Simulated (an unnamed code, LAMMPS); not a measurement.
# Glassy 69SiO2-19Al2O3-6SrO-6Li2O (mol %) (106 atoms): a short ab initio trajectory, part 3 of 4

How do the atoms of glassy 69SiO2-19Al2O3-6SrO-6Li2O (mol %) (106 atoms) move, and what local order do they keep?

unnamed code; Kohn-Sham DFT, PBE, PAW (set soft_2), plane waves.

The cell: 22 Si, 12 Al, 2 Sr, 4 Li and 66 O. The quench rate of 50 K/ps is many orders above laboratory rates. The network of bonds at the start is that of the classical potential that made the cell. Sampling is at Γ alone, for a cell whose shortest periodic width is 11 Å.

So far, density (g/cm³): step 5 (local order late in the run) 2.72.

### Step 6. Single point at the last frame

The last frame is solved again with fuller output, to read the electronic structure of a thermally displaced geometry.

input.yaml reads:

```yaml
crystal:
  lattice:
    - [11.0396, 0.0, 0.0]
    - [0.0, 11.0396, 0.0]
    - [0.0, 0.0, 11.0396]
  atoms:
    - { symbol: Si, position: [0.76509, 0.43332, 0.01585] }
    - { symbol: Si, position: [0.02594, 0.9558, 0.63113] }
    - { symbol: Si, position: [0.12224, 0.0652, 0.27658] }
    - { symbol: Si, position: [0.69353, 0.27897, 0.58898] }
    - { symbol: Si, position: [0.99025, 0.65129, 0.29377] }
    - { symbol: Si, position: [0.46055, 0.21613, 0.06693] }
    - { symbol: Si, position: [0.56874, 0.91398, 0.44097] }
    - { symbol: Si, position: [0.32613, 0.30743, 0.76275] }
    - { symbol: Si, position: [0.24447, 0.4006, 0.11682] }
    - { symbol: Si, position: [0.35056, 0.0644, 0.89134] }
    - { symbol: Si, position: [0.07035, 0.24386, 0.63454] }
    - { symbol: Si, position: [0.59182, 0.52642, 0.20269] }
    - { symbol: Si, position: [0.16383, 0.59345, 0.52575] }
    - { symbol: Si, position: [0.42671, 0.21189, 0.53388] }
    - { symbol: Si, position: [0.96673, 0.84855, 0.8629] }
    - { symbol: Si, position: [0.24351, 0.53972, 0.89986] }
    - { symbol: Si, position: [0.78929, 0.62086, 0.83202] }
    - { symbol: Si, position: [0.99096, 0.40524, 0.16997] }
    - { symbol: Si, position: [0.52766, 0.93382, 0.72342] }
    - { symbol: Si, position: [0.64528, 0.56144, 0.62301] }
    - { symbol: Si, position: [0.55198, 0.79554, 0.08553] }
    - { symbol: Si, position: [0.65579, 0.23016, 0.86336] }
    - { symbol: Al, position: [0.34683, 0.52985, 0.33391] }
    - { symbol: Al, position: [0.72298, 0.67263, 0.40004] }
    - { symbol: Al, position: [0.40712, 0.73417, 0.58316] }
    - { symbol: Al, position: [0.73216, 0.96608, 0.92993] }
    - { symbol: Al, position: [0.90791, 0.22558, 0.38963] }
    - { symbol: Al, position: [0.3234, 0.82271, 0.24142] }
    - { symbol: Al, position: [0.20864, 0.31909, 0.39] }
    - { symbol: Al, position: [0.61814, 0.17656, 0.33058] }
    - { symbol: Al, position: [0.01569, 0.46785, 0.74408] }
    - { symbol: Al, position: [0.08701, 0.85945, 0.10693] }
    - { symbol: Al, position: [0.28797, 0.967, 0.48187] }
    - { symbol: Al, position: [0.31293, 0.80991, 0.95781] }
    - { symbol: Sr, position: [0.96117, 0.19247, 0.92782] }
    - { symbol: Sr, position: [0.86316, 0.92141, 0.33641] }
    - { symbol: Li, position: [0.91467, 0.62039, 0.59093] }
    - { symbol: Li, position: [0.51683, 0.0222, 0.18148] }
    - { symbol: Li, position: [0.77734, 0.86027, 0.66902] }
    - { symbol: Li, position: [0.21288, 0.79117, 0.7308] }
    - { symbol: O, position: [0.87704, 0.70478, 0.36771] }
    - { symbol: O, position: [0.67056, 0.20836, 0.7134] }
    - { symbol: O, position: [0.75571, 0.62504, 0.54697] }
    - { symbol: O, position: [0.988, 0.31545, 0.72692] }
    - { symbol: O, position: [0.2311, 0.94596, 0.33185] }
    - { symbol: O, position: [0.67799, 0.55032, 0.31284] }
    - { symbol: O, position: [0.84795, 0.76011, 0.82383] }
    - { symbol: O, position: [0.89139, 0.37389, 0.05949] }
    - { symbol: O, position: [0.77207, 0.16202, 0.32351] }
    - { symbol: O, position: [0.78427, 0.57027, 0.96955] }
    - { symbol: O, position: [0.66189, 0.81148, 0.38158] }
    - { symbol: O, position: [0.19561, 0.19733, 0.27824] }
    - { symbol: O, position: [0.99539, 0.54727, 0.19273] }
    - { symbol: O, position: [0.34777, 0.30389, 0.07252] }
    - { symbol: O, position: [0.42281, 0.86029, 0.4596] }
    - { symbol: O, position: [0.57762, 0.22626, 0.49937] }
    - { symbol: O, position: [0.36824, 0.29506, 0.43614] }
    - { symbol: O, position: [0.56855, 0.03061, 0.35004] }
    - { symbol: O, position: [0.95499, 0.3436, 0.28947] }
    - { symbol: O, position: [0.10929, 0.34741, 0.09067] }
    - { symbol: O, position: [0.90118, 0.90442, 0.56654] }
    - { symbol: O, position: [0.87807, 0.53521, 0.75488] }
    - { symbol: O, position: [0.03265, 0.78631, 0.97946] }
    - { symbol: O, position: [0.05116, 0.85972, 0.74919] }
    - { symbol: O, position: [0.00731, 0.07927, 0.36853] }
    - { symbol: O, position: [0.33019, 0.43214, 0.83323] }
    - { symbol: O, position: [0.23001, 0.43551, 0.26117] }
    - { symbol: O, position: [0.07429, 0.54584, 0.62648] }
    - { symbol: O, position: [0.89282, 0.97653, 0.90229] }
    - { symbol: O, position: [0.37379, 0.07875, 0.54085] }
    - { symbol: O, position: [0.08351, 0.61817, 0.40816] }
    - { symbol: O, position: [0.32527, 0.68083, 0.31353] }
    - { symbol: O, position: [0.6591, 0.60018, 0.76685] }
    - { symbol: O, position: [0.20781, 0.29041, 0.66887] }
    - { symbol: O, position: [0.52647, 0.24894, 0.93754] }
    - { symbol: O, position: [0.47594, 0.85304, 0.20083] }
    - { symbol: O, position: [0.1478, 0.92051, 0.55715] }
    - { symbol: O, position: [0.71754, 0.35655, 0.89893] }
    [... 22 atom lines left out ...]
    - { symbol: O, position: [0.27301, 0.52009, 0.03821] }
    - { symbol: O, position: [0.26705, 0.68005, 0.86428] }
    - { symbol: O, position: [0.66648, 0.88823, 0.05953] }
    - { symbol: O, position: [0.02159, 0.77896, 0.22082] }
    - { symbol: O, position: [0.47207, 0.48166, 0.26697] }
    - { symbol: O, position: [0.03445, 0.09918, 0.65824] }
kpoints:
  mp_grid: { grid: [1, 1, 1] }
hamiltonian:
  xc: pbe
scf:
  occupations: { method: fermi_dirac, width: 0.025 }
output:
  forces: true
  stress: true
  populations: true
  dos:
    method: { smearing: { sigma: 0.08 } }
    de: 0.1
    projected: { site_lists: { Al: [Al], Li: [Li], O: [O], Si: [Si], Sr: [Sr] } }
  eigenvalues: true
  write_density: true
  write_potential: true
  volumetric_format: npy
  elf: true
```

The run is started by

```console
dft run input.yaml --threads 4 --pin off --max-ram 8192MiB --backend cpu --events-out ev --progress --plain --runs-dir out
```

Numbers of over 12 decimals in the logs are rounded to 6 here.

Output:

```text
[...]
Crystal: 106 atoms, lattice volume = 1345.427 Å³
Basis set: ecut = 420 eV, 26193 PW (Γ), exchange–correlation on 150×150×150 points (8 copies of the dense FFT grid, shifted against one another)
Bands: 382, of which v1, the nominal top of the filled ones, is band 276 counted from 1 (275 counted from 0)
Symmetry: 1 space group operations
[...]
k-points: 1
[...]
SCF iter   1: F=—  HF=-65917.153146 eV  |F-HF|=—  |Δ(HF+E_count)|=         —  Δρ=2.07e-3  dr2=6.43e-2  ethr=1.77e-3  ⟨swp⟩=7.0  Hψ=1874  notcnv=0  defer=39
[...]
SCF iter   9: F=-65917.178213 eV  HF=-65917.178213 eV  |F-HF|=2.27e-8  |Δ(HF+E_count)|=   4.47e-8  Δρ=1.50e-6  dr2=3.22e-8  ethr=1.81e-11  ⟨swp⟩=18.0  Hψ=3534  notcnv=0
SCF 1 converged in 9 iterations: F = -65917.178213 eV  dr2 = 3.22e-8
[...]
SCF converged after 9 iterations
Free energy (F): -65917.178213 eV
[...]
Internal energy: -65917.178213 eV  (E = F + TS)
E sigma→0 (E₀):  -65917.178213 eV
Fermi energy:    5.756489 eV
[...]
--- Forces (eV/Å), atoms counted from 1 ---
  atom   1  Si    -1.62315956    -0.11530830    -0.58264752
  atom   2  Si     0.10258964    -1.86510134    -2.71935552
  atom   3  Si     1.86356934     1.74163789     1.88208838
  atom   4  Si    -0.40626704     1.62474275    -0.16153997
  atom   5  Si     2.01309212     2.29115424     1.12734590
  atom   6  Si    -0.29474837    -1.30855098    -1.00110907
  atom   7  Si    -1.58415824    -0.47543244    -0.47248463
  atom   8  Si    -1.53327324    -1.97534720    -0.82347340
  atom   9  Si     0.58487336    -1.13231426     0.28761387
  atom  10  Si    -1.09530549    -1.69222746    -0.00367054
  atom  11  Si     1.72041612    -1.31935836    -1.77480301
  atom  12  Si     0.94346632     1.36345061    -1.41925943
  atom  13  Si     2.11688469     0.15353906    -1.13446640
  atom  14  Si     0.98691797     1.77718057     2.01236749
[...]
atom 105  O      0.38108871    -1.29620789    -1.41188888
  atom 106  O     -0.14348256     1.28890818     1.18032188
  max |Σ_I F_I| component: 1.64e-4 eV/Å
--- Stress (GPa, compression-positive) ---
        1.515089      -0.356537       0.561029
       -0.356544       0.936995      -0.420280
        0.561027      -0.420276       2.489171
  P = ⅓ Tr σ = 1.6471 GPa (16.471 kbar)
--- Band table (eV) ---
[...]
--- Löwdin populations: 106 sites ---
  site symbol       q [e]
     0     Si      2.2310
     1     Si      2.3375
     2     Si      2.3513
[...]
105      O      6.7990
  spilling = 0.011888 (of n_electrons = 552.000000)
```

It took 21 s on 4 threads of Arm Neoverse V2, shared host; peak memory 1.8 GiB; 79 s of CPU time.

Read from the output:

* free energy: -65917.1782 eV
* free energy per atom: -621.8602 eV/atom
* SCF cycles: 9
* pressure: 1.647 GPa
* r.m.s. force component: 1.033 eV/Å
* longest force: 4.301 eV/Å
* Fermi energy: 5.756 eV
* gap (highest filled to lowest empty level): 3.697 eV
* spilling of the projection: 0.01189

Neighbours are counted within 2.16 Å (O-Si), 2.48 Å (O-Al), 2.58 Å (O-Li), 3.05 Å (O-Sr), the cutoffs taken from the dynamics.

Length of the force by element and coordination:

```csv
element,coordination,atoms,mean length of the force (eV/Å),spread,least,most
Al,all,12,1.63,0.956,0.513,2.91
Al,4,10,1.84,0.903,0.583,2.91
Al,5,2,0.546,0.033,0.513,0.579
Li,all,4,0.401,0.27,0.118,0.818
Li,3,1,0.214,0,0.214,0.214
Li,4,2,0.637,0.181,0.456,0.818
Li,6,1,0.118,0,0.118,0.118
O,all,66,1.48,0.722,0.281,3.59
O,2,32,1.61,0.737,0.281,3.59
O,3,34,1.35,0.683,0.312,3.11
Si,all,22,2.10,0.952,0.421,4.30
Sr,all,2,0.442,0.0039,0.438,0.446
Sr,5,1,0.438,0,0.438,0.438
Sr,6,1,0.446,0,0.446,0.446
```

Löwdin charges by element and coordination (they lack the spilled electrons, 0.062 e an atom on average):

```csv
element,coordination,atoms,mean charge (e),spread,least,most
Al,all,12,1.34,0.0188,1.30,1.37
Al,4,10,1.34,0.0136,1.33,1.37
Al,5,2,1.31,0.0116,1.30,1.32
Li,all,4,0.829,0.0181,0.803,0.851
Li,3,1,0.851,0,0.851,0.851
Li,4,2,0.820,0.0173,0.803,0.837
Li,6,1,0.823,0,0.823,0.823
O,all,66,-0.826,0.0484,-0.988,-0.752
O,2,32,-0.803,0.0316,-0.888,-0.765
O,3,34,-0.849,0.0509,-0.988,-0.752
Si,all,22,1.73,0.0327,1.65,1.77
Sr,all,2,1.85,0.008,1.85,1.86
Sr,5,1,1.85,0,1.85,1.85
Sr,6,1,1.86,0,1.86,1.86
```

States in the cell by windows of 1 eV, zero at the Fermi level; the larger projections on atomic orbitals stand beside the total:

```csv
from (eV),to (eV),total,O p,Si p
-10,-9,15.3,10.7,1.2
-9,-8,28.2,20.9,3.3
-8,-7,34.8,26.8,4.4
-7,-6,48.5,38.6,4.6
-6,-5,59.0,50.9,2.7
-5,-4,73.7,67.7,1.7
-4,-3,76.5,72.4,1.1
-3,-2,41.1,39.4,0.4
-2,-1,2.5,2.4,0.0
-1,1,0.0,0.0,0.0
1,2,1.9,0.1,0.0
2,3,0.1,0.0,0.0
3,4,13.6,1.6,1.5
4,5,25.4,2.6,4.2
```

The curve was stored every 0.100 eV, coarse against its broadening of 0.08 eV, so these counts are rough.

Between -26 and -10 eV lie 161 more states.

The levels nearest the highest filled one (over half full), pooled over k-points and spins:

```csv
level less the highest filled one (eV),occupation
-0.548,2
-0.515,2
-0.472,2
-0.415,2
-0.230,2
0,2
3.70,0
4.94,0
5.17,0
5.40,0
5.45,0
5.58,0
```

Valence density in the ac plane at fractional y = 0.208, with atoms of Si and Al and Sr and O within 0.2 Å of it. It is the smooth field of the valence electrons, not physical close to the nuclei.

Ten steps, logarithmic in the rise over the least value, from '_' (0.0 e/Å³) to '@' (6.3 e/Å³), each cell a mean:
```
##++::________....::::::::--++######++--::----==--::::==**####
##**--______::--++++==--::::==##%%##**==--==++++==----++######
##++::____..--**%%@@##==::::--++****++--::==++++==::::==######
==::..____..==##@@@@%%++::....::--------::------::....::==++++
::..______..::++####**==::........::--==++++==::..______..::::
::::........::::--==----::::........--**##%%**--..________..::
------::::------::::::::--====::..::==##@@@@%%++::______....::
--==------======--::::--==++++--::..--**%%@@##==::________..::
----------====--::....--==++++--::..::==++**==--::....____..::
----------::::::....::--======------------------------::....::
--==++==--....__....::--::::--==++####**==------==++++--::....
==++**++--::..__....------::--++##@@@@%%++--::--==++++==::..::
==++**++==::......::--======--==**%%@@##==::..::--====--::::::
--====--::::......::--====--::::==++**++--::::::::----::....::
::::::::::::--::::::::----::....::----::::----==++==--......::
::....::==****++--::......______........::==++####**==::..::::
......--**%%@@%%++::__________..::::::..::==++####**==::::::::
......--**@@@@%%++::________..--++++==--::::--==++==::........
____..::==****++--..______..--**%%%%##==::............________
______....::--::..____....::==##@@@@%%==::____________________
__________________....::::--==**%%%%**--..____________________
________________..::--------::==++==--..______________________
..______________..::--====--::------::..________________......
==::..____________..::------==++++==--................::==++++
```
Columns run along a (11.0 Å), rows up along c (11.0 Å). Atoms in or near the plane, at fractional coordinates: Si at (0.46, 0.07), Si at (0.43, 0.53), Al at (0.91, 0.39), Sr at (0.96, 0.93), O at (0.67, 0.71), O at (0.20, 0.28), O at (0.54, 0.18), O at (0.29, 0.86).

[end of part 3 of 4]

[Logs are printed without paths, hosts, clocks, repeated set-up lines and the standing remarks that a program may print on its own settings, such as how far it seeks lower states.]

[Hosts, paths, dates, database ids (printed as entryN), source tags and the programs' standing remarks are cut or masked in the printed files.]
